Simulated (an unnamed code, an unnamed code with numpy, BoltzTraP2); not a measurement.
## Strain and the band edges of CsKCl2 (invented, alpha-NaFeO2 type)

Wanted: volume and shear deformation potentials of CsKCl2 (invented, alpha-NaFeO2 type), with elastic constants from the same runs. The cell was relaxed beforehand at this level; its volume lies 11.7 % under that of the starting entry.

Program: the unnamed code. Level of theory: DFT LDA, scalar-relativistic, plane waves, PAW. Results are calculated unless marked as measured.

Report form: the programs' logs are mostly left out.

## Step 1: Set-up

It takes space group R-3m (No. 166, trigonal). Conventional cell: a = 4.494 Å, b = 4.494 Å, c = 22.477 Å, α = 90.00°, β = 90.00°, γ = 120.00°. K has 6 Cl at 3.08 Å nearest. Cs has 6 Cl at 3.33 Å nearest. Nearest to Cl lie 3 K at 3.08 Å and 3 Cs at 3.33 Å. Farther neighbours and most contacts between anions are not listed.

Coordinates:

```cif
data_structure
_symmetry_space_group_name_H-M 'R-3m:H'
_symmetry_Int_Tables_number 166
_cell_length_a 4.4941
_cell_length_b 4.4941
_cell_length_c 22.4767
_cell_angle_alpha 90.000
_cell_angle_beta 90.000
_cell_angle_gamma 120.000
_cell_volume 393.14
loop_
_atom_site_label
_atom_site_type_symbol
_atom_site_symmetry_multiplicity
_atom_site_Wyckoff_symbol
_atom_site_fract_x
_atom_site_fract_y
_atom_site_fract_z
_atom_site_occupancy
K1 K 3 a 0.00000 0.00000 0.00000 1
Cs1 Cs 3 b 0.66667 0.33333 0.83333 1
Cl1 Cl 6 c 0.33333 0.66667 0.92641 1
```

## Step 2: Tighter thresholds

The runs that follow take small differences, which need a base closer to rest than an ordinary relaxation gives.

input.yaml

```yaml
crystal:
  lattice:
    - [2.2470409232, 1.2973296819, 7.4922488773]
    - [-2.2470409232, 1.2973296819, 7.4922488773]
    - [0.0, -2.5946593638, 7.4922488773]
  atoms:
    - { symbol: K, position: [1.0, 0.0, 0.0] }
    - { symbol: Cs, position: [0.5, 0.5, 0.5] }
    - { symbol: Cl, position: [0.2597428725, 0.2597428725, 0.2597428725] }
    - { symbol: Cl, position: [0.7402571275, 0.7402571275, 0.7402571275] }
kpoints:
  mp_grid: { grid: [6, 6, 6] }
hamiltonian:
  xc: lda
scf:
  occupations: { method: fixed }
output:
  forces: true
  stress: true
  eigenvalues: true
relax:
  adjacent_minimum: "off"
  f_tol: 0.001
  max_steps: 60
  cell: { stress_tol: 0.01 }
```

Run with:

```console
dft run input.yaml --threads 2 --pin off --max-ram 5120MiB --backend cpu --events-out ev --progress --plain --runs-dir out
```

The job ended after 4.1 s (2 threads of Intel Xeon Platinum 8488C (Sapphire Rapids), shared host; peak memory 0.44 GiB).

Little changed from the start: no atom moved by 0.005 Å and no cell edge by 0.1 %.

Numbers from this step:

```yaml
free_energy: -9097.1673 eV
pressure: 4.53e-4 GPa
energy_per_atom: -2274.2918 eV
volume_per_atom: 32.76 Å³
vbm_k: 0, 0, 0
cbm_k: 0, 0, 0
gap_on_the_ground_state_mesh: 4.862 eV
direct_gap_on_the_ground_state_mesh: 4.862 eV
```

## Step 3: Effective masses

Central differences along 13 directions give the curvature at each extremum. Two step lengths are used, which the caption names.

input.yaml, the sections that differ from step 2:

```yaml
scf:
  occupations: { method: gaussian, width: 0.01 }
  n_extra_bands: 10
output:
  eigenvalues: true
  eigenstates:
    kpoints:
      - [0.0, 0.0, 0.0]
      - [0.002861021, -0.002861021, 0.0]
      - [0.001651811, 0.001651811, -0.003303623]
      - [0.009539428, 0.009539428, 0.009539428]
      - [0.003191055, -0.000855041, -0.002336014]
      - [0.000855041, -0.003191055, 0.002336014]
      - [0.008768442, 0.004722346, 0.006745394]
      - [-0.004722346, -0.008768442, -0.006745394]
      [... 204 more points cut here ...]
checkpoint:
  read: start.run
  write: ck
  compress: false
  write_wavefunctions: false
  write_every: 100000
# crystal, kpoints, hamiltonian: as in step 2
# relax: removed
```

Run time: 8.6 s. Hardware: 2 threads; peak memory 0.64 GiB; 17 s of CPU time.

This step gave:

- gap: 4.862 eV
- least direct gap at the extrema: 4.862 eV

Principal masses from central differences at 0.008 and 0.03 1/Å; none where several bands meet, where no mass tensor could be fitted or where the gap at the point is too small for a parabola. Band extrema:

```csv
band,point,k1,k2,k3,valleys in the zone,degeneracy,E - E_VBM (eV),direct gap there (eV),m1 (m_e),m2 (m_e),m3 (m_e),DOS mass of one valley (m_e),conductivity mass (m_e),non-parabolicity (1/eV)
conduction,Γ,0,0,0,1,1,4.862,4.862,0.385,0.385,0.407,0.392,0.392,-
conduction,F,0,-0.5,-0.5,3,1,5.234,5.33,0.441,0.577,1.31,0.693,0.629,-
valence,Γ,0,0,0,1,1,0,4.862,0.786,2.02,2.02,1.47,1.33,-
valence,"(0.25,0.25,0.55)",0.2477,0.2477,-0.4482,6,1,-0.056,5.76,1.34,3.74,4.17,2.76,2.4,-
```

The refined gap is 4.862 eV, within a few meV of the value on the ground-state mesh. Spin–orbit coupling is left out, and with these heavy atoms it can move the edges and change the masses.

## Step 4: Strained cell: uniform, +0.5 %

Uniform scaling of the cell gives the volume potentials and the stiffness against it.

The cell differs from the one that the last finished run ended in (a 7.929 → 7.968 Å, b 7.929 → 7.968 Å, c 7.929 → 7.968 Å).

input.yaml

```yaml
crystal:
  lattice:
    - [2.2582761278, 1.3038163303, 7.5297101217]
    - [-2.2582761278, 1.3038163303, 7.5297101217]
    - [0.0, -2.6076326606, 7.5297101217]
  atoms:
    - { symbol: K, position: [1.0, 0.0, 0.0] }
    - { symbol: Cs, position: [0.5, 0.5, 0.5] }
    - { symbol: Cl, position: [0.2597428725, 0.2597428725, 0.2597428725] }
    - { symbol: Cl, position: [0.7402571275, 0.7402571275, 0.7402571275] }
kpoints:
  mp_grid: { grid: [6, 6, 6] }
hamiltonian:
  xc: lda
scf:
  occupations: { method: gaussian, width: 0.01 }
  n_extra_bands: 7
output:
  forces: true
  stress: true
  eigenvalues: true
  eigenstates:
    kpoints:
      - [0.0, 0.0, 0.0]
      - [0.0, 0.5, 0.5]
      - [0.5, 0.0, 0.5]
      - [0.5, 0.5, 0.0]
      - [0.0, 0.0, 0.0]
  write_potential: true
  volumetric_format: npy
relax:
  adjacent_minimum: "off"
  f_tol: 0.002
  max_steps: 30
```

Elapsed: 4.3 s, on 2 threads; peak memory 0.48 GiB.

Hardly anything moved in the relaxation; the energy changed by under 0.2 meV an atom.

From the run's Fermi level; bands 1 to 16 are filled. Levels at the listed points:

| k1 | k2 | k3 | band 14 (eV) | band 15 (eV) | band 16 (eV) | band 17 (eV) | band 18 (eV) | band 19 (eV) |
| --- | --- | --- | --- | --- | --- | --- | --- | --- |
| 0 | 0 | 0 | -2.466 | -2.466 | -2.409 | 2.409 | 4.101 | 4.869 |
| 0 | 0.5 | 0.5 | -2.761 | -2.578 | -2.506 | 2.849 | 5.248 | 5.259 |
| 0.5 | 0 | 0.5 | -2.761 | -2.578 | -2.506 | 2.849 | 5.248 | 5.259 |
| 0.5 | 0.5 | 0 | -2.761 | -2.578 | -2.506 | 2.849 | 5.248 | 5.259 |
| 0 | 0 | 0 | -2.466 | -2.466 | -2.409 | 2.409 | 4.101 | 4.869 |

The pressure is -0.31 GPa.

## Step 5: Strained cell: uniform, -0.5 %

The opposite sign, so that central differences cancel the even orders.

The cell differs from the one that the last finished run ended in (a 7.968 → 7.889 Å, b 7.968 → 7.889 Å, c 7.968 → 7.889 Å).

input.yaml: that of step 4 with these lines changed.

```diff
@@ -2,5 +2,5 @@
   lattice:
-    - [2.2582761278, 1.3038163303, 7.5297101217]
-    - [-2.2582761278, 1.3038163303, 7.5297101217]
-    - [0.0, -2.6076326606, 7.5297101217]
+    - [2.2358057186, 1.2908430335, 7.4547876329]
+    - [-2.2358057186, 1.2908430335, 7.4547876329]
+    - [0.0, -2.581686067, 7.4547876329]
   atoms:
```

Elapsed: 4 s, on 2 threads; peak memory 0.48 GiB; 7.7 s of CPU time.

No atom moved by 0.005 Å in the relaxation.

From the run's Fermi level; bands 1 to 16 are filled. Levels at the listed points:

```
 k1   k2   k3  band 14 (eV)  band 15 (eV)  band 16 (eV)  band 17 (eV)  band 18 (eV)  band 19 (eV)
  0    0    0         -2.52         -2.52        -2.453         2.453         4.066         4.825
  0  0.5  0.5        -2.805         -2.63        -2.548         2.755         5.281          5.31
0.5    0  0.5        -2.805         -2.63        -2.548         2.755         5.281          5.31
0.5  0.5    0        -2.805         -2.63        -2.548         2.755         5.281          5.31
  0    0    0         -2.52         -2.52        -2.453         2.453         4.066         4.825
```

The pressure is 0.33 GPa.

## Step 6: Strained cell: along x, +0.5 %

A stretch along x gives the potentials and stresses for that axis.

The cell differs from the one that the last finished run ended in (a 7.889 → 7.932 Å, b 7.889 → 7.932 Å, c 7.889 → 7.929 Å).

input.yaml: that of step 5 with these lines changed.

```diff
@@ -2,5 +2,5 @@
   lattice:
-    - [2.2358057186, 1.2908430335, 7.4547876329]
-    - [-2.2358057186, 1.2908430335, 7.4547876329]
-    - [0.0, -2.581686067, 7.4547876329]
+    - [2.2582761278, 1.2973296819, 7.4922488773]
+    - [-2.2582761278, 1.2973296819, 7.4922488773]
+    - [0.0, -2.5946593638, 7.4922488773]
   atoms:
```

Elapsed: 7.6 s, on 2 threads; peak memory 0.55 GiB; 15 s of CPU time.

No atom moved by 0.005 Å in the relaxation.

From the run's Fermi level; bands 1 to 16 are filled. Levels at the listed points:

```
 k1   k2   k3  band 14 (eV)  band 15 (eV)  band 16 (eV)  band 17 (eV)  band 18 (eV)  band 19 (eV)
  0    0    0         -2.49        -2.483        -2.423         2.423         4.099         4.826
  0  0.5  0.5        -2.779        -2.595        -2.519          2.82         5.259         5.274
0.5    0  0.5        -2.779        -2.595        -2.519          2.82         5.259         5.274
0.5  0.5    0        -2.771        -2.603        -2.521         2.817         5.257         5.276
  0    0    0         -2.49        -2.483        -2.423         2.423         4.099         4.826
```

## Step 7: Strained cell: along x, -0.5 %

The cell differs from the one that the last finished run ended in (γ 33.1 → 32.8°; other edges change by under 0.2 %).

input.yaml: that of step 6 with these lines changed.

```diff
@@ -2,4 +2,4 @@
   lattice:
-    - [2.2582761278, 1.2973296819, 7.4922488773]
-    - [-2.2582761278, 1.2973296819, 7.4922488773]
+    - [2.2358057186, 1.2973296819, 7.4922488773]
+    - [-2.2358057186, 1.2973296819, 7.4922488773]
     - [0.0, -2.5946593638, 7.4922488773]
```

Wall time 7.9 s (2 threads); peak memory 0.54 GiB; 15 s of CPU time.

No atom moved by 0.005 Å in the relaxation.

From the run's Fermi level; bands 1 to 16 are filled. Levels at the listed points:

| k1 | k2 | k3 | band 14 (eV) | band 15 (eV) | band 16 (eV) | band 17 (eV) | band 18 (eV) | band 19 (eV) |
| --- | --- | --- | --- | --- | --- | --- | --- | --- |
| 0 | 0 | 0 | -2.503 | -2.495 | -2.439 | 2.439 | 4.07 | 4.823 |
| 0 | 0.5 | 0.5 | -2.787 | -2.612 | -2.535 | 2.786 | 5.271 | 5.296 |
| 0.5 | 0 | 0.5 | -2.787 | -2.612 | -2.535 | 2.786 | 5.271 | 5.296 |
| 0.5 | 0.5 | 0 | -2.795 | -2.605 | -2.533 | 2.789 | 5.273 | 5.294 |
| 0 | 0 | 0 | -2.503 | -2.495 | -2.439 | 2.439 | 4.07 | 4.823 |

## Step 8: Strained cell: along z, +0.5 %

A stretch along z gives the potentials and stresses for that axis.

The cell differs from the one that the last finished run ended in (a 7.926 → 7.964 Å, b 7.926 → 7.964 Å, c 7.929 → 7.964 Å).

input.yaml: that of step 7 with these lines changed.

```diff
@@ -2,5 +2,5 @@
   lattice:
-    - [2.2358057186, 1.2973296819, 7.4922488773]
-    - [-2.2358057186, 1.2973296819, 7.4922488773]
-    - [0.0, -2.5946593638, 7.4922488773]
+    - [2.2470409232, 1.2973296819, 7.5297101217]
+    - [-2.2470409232, 1.2973296819, 7.5297101217]
+    - [0.0, -2.5946593638, 7.5297101217]
   atoms:
```

The job ended after 4.3 s (2 threads; peak memory 0.48 GiB; 8.3 s of CPU time).

From the run's Fermi level; bands 1 to 16 are filled. Levels at the listed points:

```
 k1   k2   k3  band 14 (eV)  band 15 (eV)  band 16 (eV)  band 17 (eV)  band 18 (eV)  band 19 (eV)
  0    0    0        -2.479        -2.479        -2.424         2.424         4.073         4.867
  0  0.5  0.5        -2.774         -2.59        -2.521         2.818         5.262          5.28
0.5    0  0.5        -2.774         -2.59        -2.521         2.818         5.262          5.28
0.5  0.5    0        -2.774         -2.59        -2.521         2.818         5.262          5.28
  0    0    0        -2.479        -2.479        -2.424         2.424         4.073         4.867
```

## Step 9: Strained cell: along z, -0.5 %

The same strain reversed: the difference of the two runs gives the linear term.

The cell differs from the one that the last finished run ended in (a 7.964 → 7.893 Å, b 7.964 → 7.893 Å, c 7.964 → 7.893 Å, α 32.8 → 33.1°, β 32.8 → 33.1°, γ 32.8 → 33.1°).

input.yaml: that of step 8 with these lines changed.

```diff
@@ -2,5 +2,5 @@
   lattice:
-    - [2.2470409232, 1.2973296819, 7.5297101217]
-    - [-2.2470409232, 1.2973296819, 7.5297101217]
-    - [0.0, -2.5946593638, 7.5297101217]
+    - [2.2470409232, 1.2973296819, 7.4547876329]
+    - [-2.2470409232, 1.2973296819, 7.4547876329]
+    - [0.0, -2.5946593638, 7.4547876329]
   atoms:
```

It took 4.3 s on 2 threads; peak memory 0.48 GiB.

From the run's Fermi level; bands 1 to 16 are filled. Levels at the listed points:

```csv
k1,k2,k3,band 14 (eV),band 15 (eV),band 16 (eV),band 17 (eV),band 18 (eV),band 19 (eV)
0,0,0,-2.506,-2.506,-2.438,2.438,4.096,4.828
0,0.5,0.5,-2.792,-2.618,-2.533,2.788,5.268,5.289
0.5,0,0.5,-2.792,-2.618,-2.533,2.788,5.268,5.289
0.5,0.5,0,-2.792,-2.618,-2.533,2.788,5.268,5.289
0,0,0,-2.506,-2.506,-2.438,2.438,4.096,4.828
```

## Step 10: Deformation potentials

Levels of different cells share no zero. Differences between bands need none; single edges are taken against a deep semicore band.

This step: DFT LDA, scalar-relativistic, plane waves, PAW (unnamed code with numpy post-processing).

Numbers from this step:

- modulus for uniform scaling (Voigt): 21.3 GPa
- conduction volume potential: -0.591 eV, from the deepest semicore band
- valence volume potential: 2.36 eV, from the deepest semicore band
- longitudinal constants: 32, 32, 30 GPa, along x, y and z of the run's Cartesian frame, ions relaxed
- bulk modulus: 21.1 GPa
- volume deformation potential of the gap: -2.95 eV, dE_gap/dlnV

Central differences at +-0.005; hydro per unit volume strain; mean over a degenerate set; potential at the nuclei: smooth potential under a Gaussian of 0.2 Å, mean over atoms; neither reference gives absolute potentials; axial rows are left out, since a level close to the edge can cross it under strain. Deformation, by row:

```csv
strain,band,point,kx (Å⁻¹),ky (Å⁻¹),kz (Å⁻¹),"dE/d(strain), from the electrostatic potential at the nuclei (eV)",the same from the deepest semicore band (eV),lowest branch less the mean (eV),highest branch less the mean (eV)
hydro,conduction,Γ,0,0,0,-,-0.591,-,-
hydro,conduction,F,0.699,0.404,-0.28,-,4.003,-,-
hydro,valence,Γ,0,0,0,-,2.36,-,-
```

One per cent more volume, by uniform scaling, moves the gap of 4.86 eV by -30 meV.

## Step 11: Outcome

* modulus for uniform scaling (Voigt): 21.3 GPa
* conduction volume potential: -0.591 eV, from the deepest semicore band
* valence volume potential: 2.36 eV, from the deepest semicore band
* longitudinal constants: 32, 32, 30 GPa, along x, y and z of the run's Cartesian frame, ions relaxed
* bulk modulus: 21.1 GPa
* volume deformation potential of the gap: -2.95 eV, dE_gap/dlnV

The gap changes by -2.95 eV per unit of uniform volume strain; no pressure coefficient is given, since the simple scheme used here fails for monoclinic and triclinic cells, for very soft cells and where levels near the edge can cross. Uniform shrinking of the cell opens the gap. Differences between bands need no reference. Shifts of a single edge depend on the reference, and the one used here is not absolute. Spin–orbit coupling is left out, which can shift and split bands of the heavier elements. The structure was built on a prototype and is not known to exist; its stability against other structures was not tested.

[Launcher and loader lines and one remark on files are left out of these logs.]

[Logs are printed without paths, hosts, clocks, repeated set-up lines and the standing remarks that a program may print on its own settings, such as how far it seeks lower states.]

[Hosts, paths, dates, database ids (printed as entryN), source tags and the programs' standing remarks are cut or masked in the printed files.]
